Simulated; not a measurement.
## Sensitivity of the G0W0 gap of SnH2C (chair-type functionalised monolayer)

A base run on SnH2C (chair-type functionalised monolayer), then changed inputs.

Method: G0W0 on PBE, plane waves, PAW; PAW set soft_1.

In doubt: GW ran without a cut-off Coulomb interaction for the vacuum (step 4), so the values of those runs are not to be relied on.

### Step 1. Set-up

The cell holds 4 atoms: 1 C, 1 Sn and 2 H. Cell: a = 3.605 Å, b = 3.605 Å, c = 30.200 Å, α = 90.0°, β = 90.0°, γ = 120.0°. Vacuum lies along c.

The structure was relaxed with PBE. The runs that relaxed it are not among those shown. The Coulomb interaction is cut off across the vacuum.

### Step 2. The base run: 3×3×1 mesh, 306 empty bands, screening to 54 eV, PAW set soft_1 files

G0W0 replaces the xc potential by the self-energy, built once from these orbitals. Only a window of levels is corrected, while the sums run over the empty bands that the input names. This step takes PAW set soft_1 files.

Input file input.yaml:

```yaml
crystal:
  lattice:
    - [3.6052135561, 0.0, 0.0]
    - [-1.8026067781, 3.1222065257, 0.0]
    - [0.0, 0.0, 30.2]
  atoms:
    - { symbol: C, position: [0.3333333333, 0.6666666667, 0.5214790811] }
    - { symbol: Sn, position: [0.6666666667, 0.3333333333, 0.4994250545] }
    - { symbol: H, position: [0.3333333333, 0.6666666667, 0.5579564169] }
    - { symbol: H, position: [0.6666666667, 0.3333333333, 0.4420435831] }
  periodic: [true, true, false]
kpoints:
  mp_grid: { grid: [3, 3, 1] }
hamiltonian:
  xc: pbe
  pseudopotentials: { kind: paw, paw: { folder: soft_1 } }
scf:
  occupations: { method: fixed }
gw:
  n_empty_bands: 306
  ecut_chi: 54.0
  qp_bands: [v2, c2]
  qp_kpoints: band_edges
  screening: { model: contour_deformation }
```

The run is started by

```sh
dft run input.yaml --threads 4 --pin off --max-ram 17510MiB --backend cpu --events-out ev --progress --plain --runs-dir out
```

Numbers of over 12 decimals in the logs are rounded to 6 here.

The log of the run:

```text
Engine: dft, aarch64-unknown-linux-gnu
Pseudopotentials: kind: paw
Pseudopotential: C, paw, valence charge 4, recommended cutoff 420 eV (normal), soft_1/C.paw
Pseudopotential: Sn, paw, valence charge 14, recommended cutoff 420 eV (normal), soft_1/Sn.paw
Pseudopotential: H, paw, valence charge 1, recommended cutoff 420 eV (normal), soft_1/H.paw
Functional definition: PBE
  parameter kappa = 0.804
  parameter beta = 0.066725
  exchange = pbe_x(kappa = kappa, mu = beta*pi^2/3)
  correlation = pbe_c(beta = beta)
Crystal: 4 atoms, lattice volume = 339.938 Å³
Basis set: ecut = 420 eV, 6557 PW (Γ)
Bands: 14, of which v1, the nominal top of the filled ones, is band 10 counted from 1 (9 counted from 0)
Symmetry: 6 space group operations
Space group: P3m1 (ITA 156), of the structure as read, at distance tolerance 7.0e-5 Å
k-points: 3 of 9 (time reversal used)
Non-local potential: C, projectors of the file, l = 0: 2, l = 1: 2, l = 2: 1
Non-local potential: Sn, projectors of the file, l = 0: 2, l = 1: 2, l = 2: 2, l = 3: 1
Non-local potential: H, projectors of the file, l = 0: 2, l = 1: 1
PAW form: soft (Blöchl's): semilocal exchange-correlation on the pseudo side does not see the compensation charge
PAW one-centre angular grid: C, 110 points (default); XC on 64 Gauss nodes
PAW one-centre angular grid: Sn, 590 points (default); XC on 64 Gauss nodes
PAW one-centre angular grid: H, 110 points (default); XC on 64 Gauss nodes
Initial density: superposition of atomic densities (neutral atoms: chi_scale 0, normalization atom)
Initial wavefunctions: pseudopotential atomic-orbital guess
Functional: x = pbe(κ = 0.804, μ = 0.219515), c = pbe(β = 0.066725)
SCF iter   1: F=—  HF=-6308.181863 eV  |F-HF|=—  |Δ(HF+E_count)|=         —  Δρ=4.30e-2  dr2=9.54e0  ethr=3.10e-3  ⟨swp⟩=7.3  Hψ=259  notcnv=0  defer=5
preconditioner: auto → none  [insulator: Δε(μ)=3.742 eV  Ē_g=18.156 eV  n_scr=16 (ndim 8)  ℏωp=9.0 eV  f_vac=0.783  ε∞_Penn≈1.2]
SCF iter   2: F=—  HF=-6306.178129 eV  |F-HF|=—  |Δ(HF+E_count)|=    2.00e0  Δρ=2.61e-2  dr2=3.37e0  ethr=3.10e-3  ⟨swp⟩=6.0  Hψ=158  notcnv=0  defer=5
SCF iter   3: F=—  HF=-6305.503932 eV  |F-HF|=—  |Δ(HF+E_count)|=   6.74e-1  Δρ=8.50e-3  dr2=5.12e-1  ethr=3.10e-3  ⟨swp⟩=4.7  Hψ=135  notcnv=0  defer=6
SCF iter   4: F=—  HF=-6305.400035 eV  |F-HF|=—  |Δ(HF+E_count)|=   1.04e-1  Δρ=4.37e-3  dr2=6.28e-2  ethr=2.56e-3  ⟨swp⟩=3.7  Hψ=99  notcnv=0  defer=6
SCF iter   5: F=—  HF=-6305.391557 eV  |F-HF|=—  |Δ(HF+E_count)|=   8.48e-3  Δρ=1.29e-3  dr2=5.99e-3  ethr=3.14e-4  ⟨swp⟩=3.3  Hψ=74  notcnv=0  defer=6
SCF iter   6: F=—  HF=-6305.391112 eV  |F-HF|=—  |Δ(HF+E_count)|=   4.46e-4  Δρ=3.37e-4  dr2=1.88e-4  ethr=2.99e-5  ⟨swp⟩=4.0  Hψ=85  notcnv=0  defer=6
[...]
[... further progress lines ...]
NSCF: frozen V_eff on 1 k-points
SCF converged after 9 iterations
Free energy (F): -6305.391227 eV
Harris-Foulkes:  -6305.391227 eV  (|F-HF|=5.18e-10)
Internal energy: -6305.391227 eV  (E = F + TS)
E sigma→0 (E₀):  -6305.391227 eV
Fermi energy:    -4.793996 eV
--- Per-component energies (eV) ---
  E_band       = -351.100585
  E_kinetic    = 281.254074
  E_local      = -22664.816242  (includes V_loc(G=0)·N_el)
  E_nonlocal   = 169.382263
  E_hartree    = 11179.096171
  E_xc         = -189.183021
  E_vxc        = -159.316436  (∫ρ·V_xc dr)
  E_paw        = -4472.664879  (= ΣΔE_a)
  E_vpaw       = -335.785490  (= ΣTr[D̂ρ^β])
  E_aug_tail   = -0.001721  (compensation charges beyond the density's cutoff)
  E_ewald      = 9391.542128
  E_smearing   = -0.000000  (= −TS)
  E_closure    = 0.000000  (closes the sum)
  Σ components = -6305.391227   (vs F -6305.391227, Δ=0.00e0)
--- Band table (eV) ---
  k-point 0: bands = [... 6 lower, -11.5730, -7.1762, -4.7940, -4.7940, -2.6921 (-2.6921°), -1.0598 (-1.0618°), -0.3113, -0.0797]
  k-point 1: bands = [... 6 lower, -11.3595, -8.6212, -7.1104, -6.0326, -1.4290, 0.0543 (0.0543°), 0.4026, 1.2816]
  k-point 2: bands = [... 6 lower, -11.6024, -8.7420, -8.4382, -7.1304, -0.0487, 0.8569, 1.0647, 1.8571]
  ° read free of the cell's end (the report's vacuum.weakly_bound_levels)
--- G₀W₀: contour deformation, 6 samples at zero and on the imaginary axis and 1 off it, 9 q-points, 306 empty bands' worth ---
  eigenvalues of the whole cell's RPA ε∞ on this k-mesh (on a slab, of 1 + 4πα/V) = 1.1124, 3.0045, 3.0045; static W/v taken at q = 0 is 0.542297
  bands read: the sum over 316 bands ends inside a degenerate multiplet in 1 slot, whose members it reads at an even weight; the widest, k=0: bands 316 to 317 (counted from 1) at 1/2 each
  gw.qp_kpoints: band_edges: 2 of 3 stored k-points solved, in 1 pass; an edge of the gap read off the rows below is read off those points alone
    valence top: of the k-points left out ik 2 came nearest to being solved in a further pass, in band 10 (counted from 1, as in the quasiparticle table): it holds the edge there only if its correction is more favourable than any solved in that band by at least 2.336 eV; those differ by 0.143 eV
    conduction bottom: of the k-points left out ik 2 came nearest to being solved in a further pass, in band 11 (counted from 1, as in the quasiparticle table): it holds the edge there only if its correction is more favourable than any solved in that band by at least 2.541 eV; those differ by 0.103 eV
    ik  band        ε_KS         Σx   Σc(E_QP)       V_xc       Z   E_QP_lin       E_QP  E_QP is
     0     9     -4.7940   -18.3188     2.3621   -15.7599  0.7119    -4.9923    -4.9908  root
     0    10     -4.7940   -18.3188     2.3621   -15.7599  0.7119    -4.9923    -4.9908  root
     0    11     -2.6921    -7.7838    -3.5390   -12.0378  0.7450    -1.9531    -1.9771  root
     0    12     -1.0598    -1.9983    -1.7164    -3.9345  0.8361    -0.8377    -0.8400  root
     1     9     -7.1104   -16.5679     2.8324   -12.9388  0.7126    -7.9394    -7.9071  root
     1    10     -6.0326   -17.7204     2.6247   -14.7557  0.7071    -6.3777    -6.3726  root
     1    11     -1.4290    -6.8892    -3.7024   -11.2039  0.7450    -0.7993    -0.8167  root
     1    12      0.0543    -4.8855    -3.1941    -8.7216  0.7666     0.7155     0.6964  root
```

Run time: 29 s. Hardware: 4 threads of Arm Neoverse V1, shared host; peak memory 2 GiB.

Numbers from this step:

```
bands summed                                 : 316
plane waves in the screening matrix          : 301
q-points in the mesh                         : 9
G0W0 gap on the mesh                         : 3.014 eV
k of the valence top                         : 0, 0, 0
k of the conduction bottom                   : 0, 0, 0
starting gap on the mesh                     : 2.102 eV
Z at the valence top                         : 0.7119
Z at the conduction bottom                   : 0.7450
least direct G0W0 gap on the computed points : 3.014 eV
```

The gap on the mesh goes from 2.10 eV to 3.01 eV, a correction of +0.91 eV. Between the two edge states, bare exchange in place of the xc potential would open the gap by 6.81 eV, and correlation takes back 5.90 eV.

### Step 3. Variant: taller cell

The cell differs from the one that the last finished run ended in (c 30.200 → 42.200 Å).

input.yaml, the sections that differ from step 2:

```yaml
crystal:
  lattice:
    - [3.6052135561, 0.0, 0.0]
    - [-1.8026067781, 3.1222065257, 0.0]
    - [0.0, 0.0, 42.2]
  atoms:
    - { symbol: C, position: [0.3333333333, 0.6666666667, 0.5153712856] }
    - { symbol: Sn, position: [0.6666666667, 0.3333333333, 0.4995885461] }
    - { symbol: H, position: [0.3333333333, 0.6666666667, 0.5414759192] }
    - { symbol: H, position: [0.6666666667, 0.3333333333, 0.4585240808] }
  periodic: [true, true, false]
gw:
  n_empty_bands: 428
  ecut_chi: 54.0
  qp_bands: [v2, c2]
  qp_kpoints: band_edges
  screening: { model: contour_deformation }
# kpoints, hamiltonian, scf: as in step 2
```

The log of the run:

```text
[...]
Crystal: 4 atoms, lattice volume = 475.013 Å³
Basis set: ecut = 420 eV, 9141 PW (Γ)
Bands: 14, of which v1, the nominal top of the filled ones, is band 10 counted from 1 (9 counted from 0)
[... 1 set-up line left out ...]
[...]
k-points: 3 of 9 (time reversal used)
[...]
SCF iter   1: F=—  HF=-6308.179590 eV  |F-HF|=—  |Δ(HF+E_count)|=         —  Δρ=3.64e-2  dr2=9.52e0  ethr=3.10e-3  ⟨swp⟩=7.0  Hψ=253  notcnv=0  defer=5
[...]
SCF iter   9: F=-6305.391124 eV  HF=-6305.391124 eV  |F-HF|=1.25e-8  |Δ(HF+E_count)|=   9.40e-8  Δρ=2.62e-6  dr2=2.45e-8  ethr=5.00e-10  ⟨swp⟩=18.3  Hψ=331  notcnv=0
SCF 1 converged in 9 iterations: F = -6305.391124 eV  dr2 = 2.45e-8
[...]
NSCF: frozen V_eff on 3 k-points
G₀W₀ screening: q 1/3
[... further progress lines ...]
[...]
SCF converged after 9 iterations
Free energy (F): -6305.391124 eV
[...]
Internal energy: -6305.391124 eV  (E = F + TS)
E sigma→0 (E₀):  -6305.391124 eV
Fermi energy:    -4.793904 eV
[...]
--- Band table (eV) ---
  k-point 0: bands = [... 6 lower, -11.5729, -7.1762, -4.7939, -4.7939, -2.6920 (-2.6920°), -1.0639 (-1.0640°), -0.5980, -0.1342]
  k-point 1: bands = [... 6 lower, -11.3593, -8.6211, -7.1104, -6.0326, -1.4289, 0.0542 (0.0542°), 0.4017, 1.0831]
  k-point 2: bands = [... 6 lower, -11.6022, -8.7419, -8.4381, -7.1304, -0.0486, 0.8569, 1.0647, 1.8572]
  ° read free of the cell's end (the report's vacuum.weakly_bound_levels)
[...]
0     9     -4.7939   -18.3188     2.3599   -15.7599  0.7119    -4.9945    -4.9929  root
     0    10     -4.7939   -18.3188     2.3599   -15.7599  0.7119    -4.9945    -4.9929  root
     0    11     -2.6920    -7.7830    -3.5411   -12.0367  0.7451    -1.9556    -1.9794  root
     0    12     -1.0639    -1.9574    -1.6845    -3.8556  0.8385    -0.8481    -0.8502  root
     1     9     -7.1104   -16.5679     2.8310   -12.9387  0.7127    -7.9411    -7.9086  root
     1    10     -6.0326   -17.7204     2.6225   -14.7557  0.7071    -6.3799    -6.3748  root
     1    11     -1.4289    -6.8888    -3.7041   -11.2033  0.7451    -0.8012    -0.8184  root
     1    12      0.0542    -4.8812    -3.1931    -8.7150  0.7667     0.7140     0.6949  root
```

It took 69 s on 4 threads; peak memory 3.4 GiB; 4.3 min of CPU time.

The G0W0 gap on the mesh is 3.013 eV.

Against the base:

| setting | base | variant |
| --- | --- | --- |
| empty bands | 306 | 428 |
| cell height (Å) | 30.2 | 42.2 |

| quantity | variant | base |
| --- | --- | --- |
| starting gap on the mesh | 2.102 | 2.102 |
| G0W0 gap on the mesh | 3.013 | 3.014 |
| least direct G0W0 gap on the computed points | 3.013 | 3.014 |
| Z at the valence top | 0.712 | 0.712 |
| Z at the conduction bottom | 0.745 | 0.745 |

### Step 4. Variant: repeated sheets, Coulomb interaction not cut

The cell differs from the one that the last finished run ended in (c 42.200 → 27.500 Å).

input.yaml, the sections that differ from step 3:

```yaml
crystal:
  lattice:
    - [3.6052135561, 0.0, 0.0]
    - [-1.8026067781, 3.1222065257, 0.0]
    - [0.0, 0.0, 27.5]
  atoms:
    - { symbol: C, position: [0.3333333333, 0.6666666667, 0.5235879364] }
    - { symbol: Sn, position: [0.6666666667, 0.3333333333, 0.4993686053] }
    - { symbol: H, position: [0.3333333333, 0.6666666667, 0.5636466833] }
    - { symbol: H, position: [0.6666666667, 0.3333333333, 0.4363533167] }
  periodic: [true, true, true]
gw:
  n_empty_bands: 278
  ecut_chi: 54.0
  qp_bands: [v2, c2]
  qp_kpoints: band_edges
  screening: { model: contour_deformation }
# kpoints, hamiltonian, scf: as in step 3
```

The log of the run:

```text
[...]
Crystal: 4 atoms, lattice volume = 309.546 Å³
Basis set: ecut = 420 eV, 5983 PW (Γ)
Bands: 14, of which v1, the nominal top of the filled ones, is band 10 counted from 1 (9 counted from 0)
[... 1 set-up line left out ...]
[...]
k-points: 3 of 9 (time reversal used)
[...]
SCF iter   1: F=—  HF=-6308.181571 eV  |F-HF|=—  |Δ(HF+E_count)|=         —  Δρ=4.51e-2  dr2=9.53e0  ethr=3.10e-3  ⟨swp⟩=5.3  Hψ=226  notcnv=0  defer=5
[...]
SCF iter   9: F=-6305.393755 eV  HF=-6305.393755 eV  |F-HF|=1.66e-8  |Δ(HF+E_count)|=   8.82e-8  Δρ=2.75e-6  dr2=1.47e-8  ethr=5.00e-10  ⟨swp⟩=9.0  Hψ=220  notcnv=0
SCF 1 converged in 9 iterations: F = -6305.393755 eV  dr2 = 1.47e-8
[...]
G₀W₀ screening: q 1/3
[... further progress lines ...]
[...]
SCF converged after 9 iterations
Free energy (F): -6305.393755 eV
[...]
Internal energy: -6305.393755 eV  (E = F + TS)
E sigma→0 (E₀):  -6305.393755 eV
Fermi energy:    -3.083944 eV
[...]
--- Band table (eV) ---
  k-point 0: bands = [... 6 lower, -9.8660, -5.4790, -3.0839, -3.0839, -0.9697, 0.7826, 1.5165, 1.6708]
  k-point 1: bands = [... 6 lower, -9.6531, -6.9103, -5.4135, -4.3232, 0.2844, 1.7673, 2.1773, 3.0852]
  k-point 2: bands = [... 6 lower, -9.8983, -7.0289, -6.7295, -5.4345, 1.6510, 2.5533, 2.7643, 3.5843]
[...]
0     9     -3.0839   -18.3341     2.4098   -15.7598  0.7107    -3.2495    -3.2485  root
     0    10     -3.0839   -18.3341     2.4098   -15.7598  0.7107    -3.2495    -3.2485  root
     0    11     -0.9697    -7.8789    -3.5984   -12.1828  0.7424    -0.2413    -0.2642  root
     0    12      0.7826    -2.1182    -1.9098    -4.2532  0.8213     1.0114     1.0079  root
     1     9     -5.4135   -16.6337     2.8950   -12.9419  0.7113    -6.2419    -6.2103  root
     1    10     -4.3232   -17.7389     2.6726   -14.7551  0.7059    -4.6385    -4.6344  root
     1    11      0.2844    -6.9286    -3.7457   -11.2698  0.7431     0.8959     0.8799  root
     1    12      1.7673    -5.2047    -3.3751    -9.2612  0.7586     2.4678     2.4486  root
```

Wall time 19 s (4 threads); peak memory 1.7 GiB.

Against the base:

```csv
setting,base,variant
empty bands,306,278
cell height (Å),30.2,27.5
Coulomb cut-off,across the vacuum,none
```

```csv
quantity,variant,base
starting gap on the mesh,2.114,2.102
G0W0 gap on the mesh,2.984,3.014
least direct G0W0 gap on the computed points,2.984,3.014
Z at the valence top,0.711,0.712
Z at the conduction bottom,0.742,0.745
```

### Step 5. What came out

```
base                                         : 3.01 eV, 29 s
taller cell                                  : 3.01 eV, 69 s
repeated sheets, Coulomb interaction not cut : 2.98 eV, 19 s
```

What this shows: Taller cell: the gap moves by −0.0002 eV and the time by a factor of 2.4. The variant differs from the base in empty bands and cell height together, so the change can't be laid to one of them. Repeated sheets, Coulomb interaction not cut: the gap moves by −0.03 eV; such settings are too crude to quote. The variant differs from the base in empty bands, cell height and Coulomb cut-off together, so the change can't be laid to one of them. All runs here use a coarse mesh and modest cutoffs; they test settings and are not final values. Mesh or cutoff lie under what a gap needs, so these runs test behaviour and cost; their gaps are not to be quoted. The mesh in the plane is coarse for a sheet; gap and any exciton binding can still move on denser ones. The many-body steps are scalar-relativistic: spin-orbit coupling is not in them.

[Paths, hosts, dates, memory and timing lines, banners, echoed tables and standing remarks are left out of the program output.]

[Logs are printed without paths, hosts, clocks, repeated set-up lines and the standing remarks that a program may print on its own settings, such as how far it seeks lower states.]

[Runs of the session that timed out or met a known fault of the program may be left out.]

[Cells called generated may have been cut or substituted from an entry of the Crystallography Open Database or the Materials Project.]

[Hosts, paths, dates, database ids (printed as entryN), source tags and the programs' standing remarks are cut or masked in the printed files.]
